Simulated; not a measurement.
**Current across vacuum gaps: Au(100) / 4.75 Å vacuum / Au(100) and others**

The current across several gaps between the same faces, first Au(100) / 4.75 Å vacuum / Au(100).

Method: plane-wave DFT, PBEsol, PAW files; density and current solved under bias between two reservoirs (Landauer), atoms on ideal sites.

**1. Set-up**

The cell holds 24 atoms: 24 Au. Its edges and angles: a = 2.884 Å, b = 2.884 Å, c = 63.611 Å, α = 90.0°, β = 90.0°, γ = 90.0°. It derives from Au. Regions: left lead, 12 atoms (12 Au); right lead, 12 atoms (12 Au). Vacuum lies along c.

**2. Gap of 4.75 Å**

The density is solved on a 7×7 mesh with one point along the slab's normal, since vacuum closes the cell; the transmission takes a finer 14×14 mesh, because tunnelling weighs small parts of the zone. The current is taken at 300 K, and the energy step of 0.036 eV resolves that Fermi function; the density is filled with the wider smearing of 0.1 eV, which the coarser mesh needs. The outer part of each lead acts as a reservoir.

Contents of input.yaml:

```yaml
crystal:
  lattice:
    - [2.8837582304, 0.0, 0.0]
    - [0.0, 2.8837582304, 0.0]
    - [0.0, 0.0, 63.61075]
  atoms:
    - { symbol: Au, position: [0.0, 0.0, 0.1100442928] }
    - { symbol: Au, position: [0.5, 0.5, 0.1421005883] }
    - { symbol: Au, position: [0.0, 0.0, 0.1741568839] }
    - { symbol: Au, position: [0.5, 0.5, 0.2062131794] }
    - { symbol: Au, position: [0.0, 0.0, 0.2382694749] }
    - { symbol: Au, position: [0.5, 0.5, 0.2703257704] }
    - { symbol: Au, position: [0.0, 0.0, 0.3023820659] }
    - { symbol: Au, position: [0.5, 0.5, 0.3344383614] }
    - { symbol: Au, position: [0.0, 0.0, 0.366494657] }
    - { symbol: Au, position: [0.5, 0.5, 0.3985509525] }
    - { symbol: Au, position: [0.0, 0.0, 0.430607248] }
    - { symbol: Au, position: [0.5, 0.5, 0.4626635435] }
    - { symbol: Au, position: [0.5, 0.5, 0.5373364565] }
    - { symbol: Au, position: [0.0, 0.0, 0.569392752] }
    - { symbol: Au, position: [0.5, 0.5, 0.6014490475] }
    - { symbol: Au, position: [0.0, 0.0, 0.633505343] }
    - { symbol: Au, position: [0.5, 0.5, 0.6655616386] }
    - { symbol: Au, position: [0.0, 0.0, 0.6976179341] }
    - { symbol: Au, position: [0.5, 0.5, 0.7296742296] }
    - { symbol: Au, position: [0.0, 0.0, 0.7617305251] }
    - { symbol: Au, position: [0.5, 0.5, 0.7937868206] }
    - { symbol: Au, position: [0.0, 0.0, 0.8258431161] }
    - { symbol: Au, position: [0.5, 0.5, 0.8578994117] }
    - { symbol: Au, position: [0.0, 0.0, 0.8899557072] }
kpoints:
  mp_grid: { grid: [7, 7, 1] }
hamiltonian:
  xc: pbesol
scf:
  occupations: { method: fermi_dirac, width: 0.1 }
  max_iter: 80
output:
  current_voltage:
    leads: [[5, 7], [17, 19]]
    bias: [0.6]
    kmesh: [14, 14]
    de: 0.036
    electrode_ends: [11, 12]
  write_potential: true
  write_density: true
  volumetric_format: npy
  elf: true
```

The run is started by

```
$ dft run input.yaml --threads 8 --pin off --max-ram 15360MiB --backend cpu --events-out ev --progress --plain --runs-dir out
```

Numbers of over 12 decimals in the logs are rounded to 6 here.

The log of the run:

```text
Engine: dft, aarch64-unknown-linux-gnu
Pseudopotentials: kind: paw
Pseudopotential: Au, paw, valence charge 19, recommended cutoff 420 eV (normal), Au.paw
Functional definition: PBEsol
  exchange = pbesol_x
  correlation = pbesol_c
Crystal: 24 atoms, lattice volume = 528.991 Å³
Basis set: ecut = 420 eV, 10313 PW (Γ)
Bands: 274, of which v1, the nominal top of the filled ones, is band 228 counted from 1 (227 counted from 0)
Symmetry: 16 space group operations
Space group: P4/mmm (ITA 123), of the structure as read, at distance tolerance 8.1e-5 Å
k-points: 10 of 49
Non-local potential: Au, projectors of the file, l = 0: 3, l = 1: 2, l = 2: 2, l = 3: 1
PAW form: soft (Blöchl's): semilocal exchange-correlation on the pseudo side does not see the compensation charge
PAW frozen core: Au, regenerated for the run's functional, and the local potential with it (the file was generated under x = pbe(κ = 0.804, μ = 0.219515), c = pbe(β = 0.066725))
PAW one-centre angular grid: Au, 590 points (default); XC on 64 Gauss nodes
Initial density: superposition of atomic densities (neutral atoms: chi_scale 0, normalization atom), corrected by the library's trained network
Initial wavefunctions: pseudopotential atomic-orbital guess
Functional: x = pbesol(κ = 0.804, μ = 0.123457), c = pbesol(β = 0.046)
SCF iter   1: F=—  HF=-312168.520703 eV  |F-HF|=—  |Δ(HF+E_count)|=         —  Δρ=7.40e-3  dr2=7.29e0  ethr=1.77e-3  ⟨swp⟩=5.9  Hψ=10124  notcnv=0  defer=201
preconditioner: auto → LDOS  [metal: Δε(μ)=0.073 eV  Ē_g=9.956 eV  σ=0.100 eV  W_gap=0.18  n_scr=176 (ndim 8)  ℏωp=26.2 eV  f_vac=0.208  D(μ)=6.35/eV (n_scr^D=28)  β→1.0]
SCF iter   2: F=—  HF=-312168.351451 eV  |F-HF|=—  |Δ(HF+E_count)|=   1.69e-1  Δρ=5.04e-3  dr2=1.50e-1  ethr=1.60e-3  ⟨swp⟩=2.3  Hψ=3297  notcnv=0  defer=268
SCF iter   3: F=—  HF=-312168.322495 eV  |F-HF|=—  |Δ(HF+E_count)|=   2.90e-2  Δρ=2.64e-3  dr2=4.38e-2  ethr=3.28e-5  ⟨swp⟩=2.5  Hψ=4808  notcnv=0  defer=289
SCF iter   4: F=—  HF=-312168.310750 eV  |F-HF|=—  |Δ(HF+E_count)|=   1.17e-2  Δρ=2.25e-4  dr2=1.35e-3  ethr=9.60e-6  ⟨swp⟩=2.5  Hψ=4004  notcnv=0  defer=289
SCF iter   5: F=—  HF=-312168.310555 eV  |F-HF|=—  |Δ(HF+E_count)|=   1.95e-4  Δρ=7.17e-5  dr2=1.11e-4  ethr=2.96e-7  ⟨swp⟩=2.7  Hψ=4162  notcnv=0  defer=289
SCF iter   6: F=—  HF=-312168.310558 eV  |F-HF|=—  |Δ(HF+E_count)|=   3.46e-6  Δρ=2.52e-5  dr2=6.94e-6  ethr=2.43e-8  ⟨swp⟩=2.4  Hψ=3946  notcnv=0  defer=289
SCF iter   7: F=—  HF=-312168.310471 eV  |F-HF|=—  |Δ(HF+E_count)|=   8.77e-5  Δρ=8.51e-6  dr2=5.20e-7  ethr=1.52e-9  ⟨swp⟩=2.5  Hψ=4132  notcnv=0  defer=289
SCF iter   8: F=—  HF=-312168.310471 eV  |F-HF|=—  |Δ(HF+E_count)|=   8.10e-8  Δρ=4.28e-6  dr2=1.23e-7  ethr=2.19e-11  ⟨swp⟩=14.4  Hψ=12889  notcnv=0
SCF iter   9: F=-312168.310471 eV  HF=-312168.310471 eV  |F-HF|=6.34e-9  |Δ(HF+E_count)|=   1.91e-8  Δρ=1.21e-6  dr2=1.23e-8  ethr=2.19e-11  ⟨swp⟩=3.7  Hψ=5928  notcnv=0
SCF 1 converged in 9 iterations: F = -312168.310471 eV  dr2 = 1.23e-8
  greatest PAW one-centre occupation: 1.001 electrons in one spin orbital (limit 2), on the Au atom at site 21 (counted from 0), in its partial waves of l = 0
bias +0 V, iteration  1: dr2 1.50e-1 eV, mean Fermi level 14.5467 eV
bias +0 V, iteration  2: dr2 6.82e-3 eV, mean Fermi level 14.5446 eV
bias +0 V, iteration  3: dr2 8.50e-4 eV, mean Fermi level 14.5458 eV
bias +0 V, iteration  4: dr2 4.77e-5 eV, mean Fermi level 14.5462 eV
bias +0 V, iteration  5: dr2 5.12e-6 eV, mean Fermi level 14.5462 eV
bias +0 V, iteration  6: dr2 2.83e-7 eV, mean Fermi level 14.5462 eV
bias +0 V, iteration  7: dr2 2.07e-8 eV, mean Fermi level 14.5462 eV
bias +0.6 V, iteration  1: dr2 5.35e1 eV, mean Fermi level 14.5636 eV
bias +0.6 V, iteration  2: dr2 1.20e1 eV, mean Fermi level 14.5488 eV
bias +0.6 V, iteration  3: dr2 1.20e-2 eV, mean Fermi level 14.5483 eV
bias +0.6 V, iteration  4: dr2 3.34e-3 eV, mean Fermi level 14.5466 eV
bias +0.6 V, iteration  5: dr2 3.92e-5 eV, mean Fermi level 14.5463 eV
bias +0.6 V, iteration  6: dr2 7.26e-6 eV, mean Fermi level 14.5464 eV
bias +0.6 V, iteration  7: dr2 1.79e-7 eV, mean Fermi level 14.5464 eV
bias +0.6 V, iteration  8: dr2 2.84e-8 eV, mean Fermi level 14.5464 eV
transmission: 122 of 1188 steps passed
transmission: 243 of 1188 steps passed
[...]
transmission: 1188 of 1188 steps passed
WARN: The output density's exchange-correlation potential varies sharply where the density is thin. Do not read a vacuum level from v_tot or v_xc, or from such a field of the output density. On a cell that repeats whose density bears no net charge and no dipole along the vacuum's axis use v_es (v_loc + v_h of the components); under efield.dipole_correction with no amplitude use v_es + v_field, which holds any externa [...]
SCF converged after 9 iterations
Free energy (F): -312168.310471 eV
Harris-Foulkes:  -312168.310471 eV  (|F-HF|=6.34e-9)
Internal energy: -312168.108213 eV  (E = F + TS)
E sigma→0 (E₀):  -312168.209342 eV
Entropy (-TS):   -0.202258 eV (-8.427 meV/atom)
Fermi energy:    14.529390 eV
--- Per-component energies (eV) ---
  E_band       = -7673.403929
  E_kinetic    = 14509.123054
  E_local      = -745118.246248  (includes V_loc(G=0)·N_el)
  E_nonlocal   = 1864.985357
  E_hartree    = 368192.073772
  E_xc         = -5433.238479
  E_vxc        = -6584.079673  (∫ρ·V_xc dr)
  E_paw        = -229578.911719  (= ΣΔE_a)
  E_vpaw       = -8729.326273  (= ΣTr[D̂ρ^β])
  E_aug_tail   = 0.034562  (compensation charges beyond the density's cutoff)
  E_ewald      = 283388.643990
  E_core_change = 7.427498  (= ΣΔE_core)
  E_smearing   = -0.202258  (= −TS)
  E_closure    = -0.000000  (closes the sum)
  Σ components = -312168.310471   (vs F -312168.310471, Δ=0.00e0)
--- Band table (eV; the first three rows and the last of 10) ---
  k-point 0: bands = [... 224 lower, 12.8343, 12.8344, 12.8824, 12.8824, 12.8834, 12.8834, 12.9542, 12.9542, ... 42 higher]
  k-point 1: bands = [... 224 lower, 12.7716, 12.7782, 12.7785, 12.8622, 12.9202, 12.9204, 12.9241, 12.9249, ... 42 higher]
  k-point 2: bands = [... 224 lower, 12.8146, 12.8151, 12.8222, 12.8231, 13.0498, 13.1178, 13.9390, 14.0261, ... 42 higher]
  k-point 9: bands = [... 224 lower, 16.6347, 16.6368, 17.1936, 17.2070, 17.2141, 17.2143, 17.7457, 17.7682, ... 42 higher]
--- Current–voltage curve ---
  leads      : [5, 7] from 7.00 to 29.43 and [17, 19] from 34.18 to 56.61 Å, reservoirs outside 21.27 and 42.34
  electrodes : end at 29.43 and 34.18 Å
  density    : 287 bands, filled at a thermal energy of 1.000e-1 eV; current at 300 K
  bias (V)   current (A)   every other point   every other energy   edges, levels   drop (V)   electrons moved   misfit (meV)   iterations
        +0      0.0000e0            0.0000e0             0.0000e0        0.0000e0     +0.000            0.00e0          190.9   7
      +0.6     2.5817e-6           2.6020e-6            2.5821e-6      5.7950e-12     +0.571           1.13e-2          194.2   8
  At 0 V the conductance is 4.2854e-6 S, 5.1532e13 S/m².
```

Elapsed: 3.3 min, on 8 threads of Arm Neoverse V1, shared host; peak memory 7.3 GiB; 22 min of CPU time.

The column dr2 measures how far the density is from self-consistency, as an energy; F and HF (Harris–Foulkes) agree once it is small.

Numbers from this step:

```
free energy                               : -312168.3105 eV
energy at zero smearing                   : -312168.2093 eV
Fermi energy                              : 14.53 eV
conductance at 0 V                        : 5.15e13 S/m²
conductance at 0 V per cell               : 0.05531 G₀
current at 0.6 V                          : 2.58e-6 A
voltage drop at 0.6 V                     : 0.5707 V
cell area                                 : 8.316 Å²
I/V at the lowest positive bias, per cell : 0.05553 G₀
```

Cell area 8.316 Å². The current through one cell, I by bias:

| bias (V) | current through one cell, I (μA) |
| --- | --- |
| 0.000 | 0 |
| 0.600 | 2.58 |

Curves for up to five of the biases; the window between the two Fermi levels is ±V/2. The transmission per spin, zone mean by energy, zero at the mean Fermi level; read off at these points:

| energy (eV) | 0 V | 0.6 V |
| --- | --- | --- |
| -0.576 | - | 0.0428 |
| -0.504 | - | 0.0445 |
| -0.468 | - | 0.0455 |
| -0.396 | - | 0.0470 |
| -0.360 | - | 0.0472 |
| -0.288 | 0.0485 | 0.0488 |
| -0.252 | 0.0494 | 0.0495 |
| -0.180 | 0.0509 | 0.0511 |
| -0.144 | 0.0518 | 0.0520 |
| -0.072 | 0.0535 | 0.0537 |
| -0.036 | 0.0544 | 0.0539 |
| 0.000 | 0.0553 | 0.0549 |
| 0.036 | 0.0562 | 0.0561 |
| 0.072 | 0.0572 | 0.0571 |
| 0.144 | 0.0594 | 0.0592 |
| 0.180 | 0.0605 | 0.0602 |
| 0.252 | 0.0621 | 0.0625 |
| 0.288 | 0.0631 | 0.0636 |
| 0.360 | - | 0.0661 |
| 0.396 | - | 0.0673 |
| 0.468 | - | 0.0699 |
| 0.504 | - | 0.0715 |
| 0.576 | - | 0.0729 |

Open channels of the leads at 0 V, zone mean against energy, zero at the Fermi level:

| energy (eV) | channels left | channels right |
| --- | --- | --- |
| -0.288 | 0.903 | 0.903 |
| -0.252 | 0.862 | 0.862 |
| -0.216 | 0.862 | 0.862 |
| -0.180 | 0.862 | 0.862 |
| -0.144 | 0.903 | 0.903 |
| -0.108 | 0.903 | 0.903 |
| -0.072 | 0.903 | 0.903 |
| -0.036 | 0.903 | 0.903 |
| 0.000 | 0.923 | 0.923 |
| 0.036 | 0.944 | 0.944 |
| 0.072 | 0.944 | 0.944 |
| 0.108 | 0.944 | 0.944 |
| 0.144 | 0.944 | 0.944 |
| 0.180 | 0.944 | 0.944 |
| 0.216 | 0.964 | 0.964 |
| 0.252 | 0.985 | 0.985 |
| 0.288 | 0.985 | 0.985 |

The Hartree potential energy less that at 0 V, planar mean, 0.6 V by z:

z (Å), Hartree potential energy less that at 0 V, planar mean, 0.6 V (eV) and a bar from the least value:
```
      0.0     -0.004 ###############
      2.5      0.133 ######################
      5.0      0.265 ############################
      7.5      0.298 ##############################
     10.0      0.298 ##############################
     12.5      0.297 ##############################
     15.0      0.293 ##############################
     17.5      0.289 ##############################
     20.0      0.286 #############################
     22.5      0.285 #############################
     25.0      0.286 #############################
     27.5      0.282 #############################
     30.0      0.280 #############################
     32.5     -0.155 #######
     35.0     -0.274 #
     37.5     -0.284 #
     40.0     -0.285 #
     42.5     -0.285 #
     45.0     -0.285 #
     47.5     -0.289 
     50.0     -0.295 
     52.5     -0.297 
     55.0     -0.296 
     57.5     -0.298 
     60.0     -0.200 #####
     62.5     -0.065 ############
```

Electrostatic potential energy in the ca plane at fractional y = 0.000, with atoms of Au within 0.2 Å of it. With pseudopotentials it is smooth inside the atoms' cores, unlike the true potential.

Values in eV, 5 rows by 16 columns, each cell a mean:
```
 16  16 -18 -26  14  17 -14 -29  13  17  -9 -31  11  19  20  20
 16  16   7   4  16  16   9   2  16  16  11   2  17  20  20  20
 16  16  15  14  16  15  15  14  16  15  16  14  19  20  20  20
 16  16  -1  -7  16  16   2 -10  15  17   5 -11  16  20  20  20
 15  16 -22 -30  14  17 -18 -32  12  18 -12 -33   9  19  20  20
```
Columns run along c (16.0 Å, from fractional 0.72 to 0.97 of the cell; values clipped at the 3rd and 97th percentile), rows up along a (2.9 Å). Atoms in or near the plane, at fractional coordinates: Au at (0.76, 0.00), Au at (0.83, 0.00), Au at (0.89, 0.00).

ELF in the ca plane at fractional y = 0.000, with atoms of Au within 0.2 Å of it. It is the smooth field of the valence electrons, not physical close to the nuclei.

Values, 5 rows by 16 columns, each cell a mean:
```
0.18 0.17 0.48 0.55 0.20 0.16 0.44 0.57 0.22 0.14 0.42 0.59 0.29 0.07 0.01 0.00
0.20 0.19 0.28 0.31 0.20 0.19 0.27 0.32 0.20 0.18 0.25 0.34 0.20 0.05 0.00 0.00
0.20 0.20 0.21 0.22 0.20 0.20 0.21 0.22 0.20 0.20 0.20 0.24 0.16 0.03 0.00 0.00
0.19 0.18 0.35 0.39 0.19 0.18 0.32 0.41 0.20 0.17 0.30 0.43 0.23 0.05 0.00 0.00
0.18 0.16 0.52 0.60 0.21 0.15 0.48 0.62 0.23 0.13 0.45 0.64 0.32 0.07 0.01 0.00
```
Columns run along c (16.0 Å, from fractional 0.72 to 0.97 of the cell), rows up along a (2.9 Å). Atoms in or near the plane, at fractional coordinates: Au at (0.76, 0.00), Au at (0.83, 0.00), Au at (0.89, 0.00).

Valence density in the ca plane at fractional y = 0.000, with atoms of Au within 0.2 Å of it. It is the smooth field of the valence electrons, not physical close to the nuclei.

Ten even steps from '0' (0 e/Å³) to '9' (13 e/Å³), each cell a mean:
```
00000025862000000148730000000377400000000000
00000002320000000013210000000133100000000000
00000000000000000000000000000000000000000000
00000000000000000000000000000000000000000000
00000000000000000000000000000000000000000000
00000001110000000011100000000011000000000000
00000014541000000035520000000255200000000000
00000027972000000159830000001499410000000000
```
Columns run along c (16.0 Å, from fractional 0.72 to 0.97 of the cell), rows up along a (2.9 Å). Atoms in or near the plane, at fractional coordinates: Au at (0.76, 0.00), Au at (0.83, 0.00), Au at (0.89, 0.00).

I/V at 0.6 V is 0.05553 G0 per cell.

By hand: at 0.6 V the transmission averages 0.0556 per spin between −V/2 and V/2, so I ≈ G0 T V = 7.748×10⁻⁵ S × 0.0556 × 0.6 V = 2.6e-6 A, against 2.6e-6 A from the program's sum.

(Continued in part 2 of 2.)

[Logs are printed without paths, hosts, clocks, repeated set-up lines and the standing remarks that a program may print on its own settings, such as how far it seeks lower states.]

[Hosts, paths, dates, database ids (printed as entryN), source tags and the programs' standing remarks are cut or masked in the printed files.]
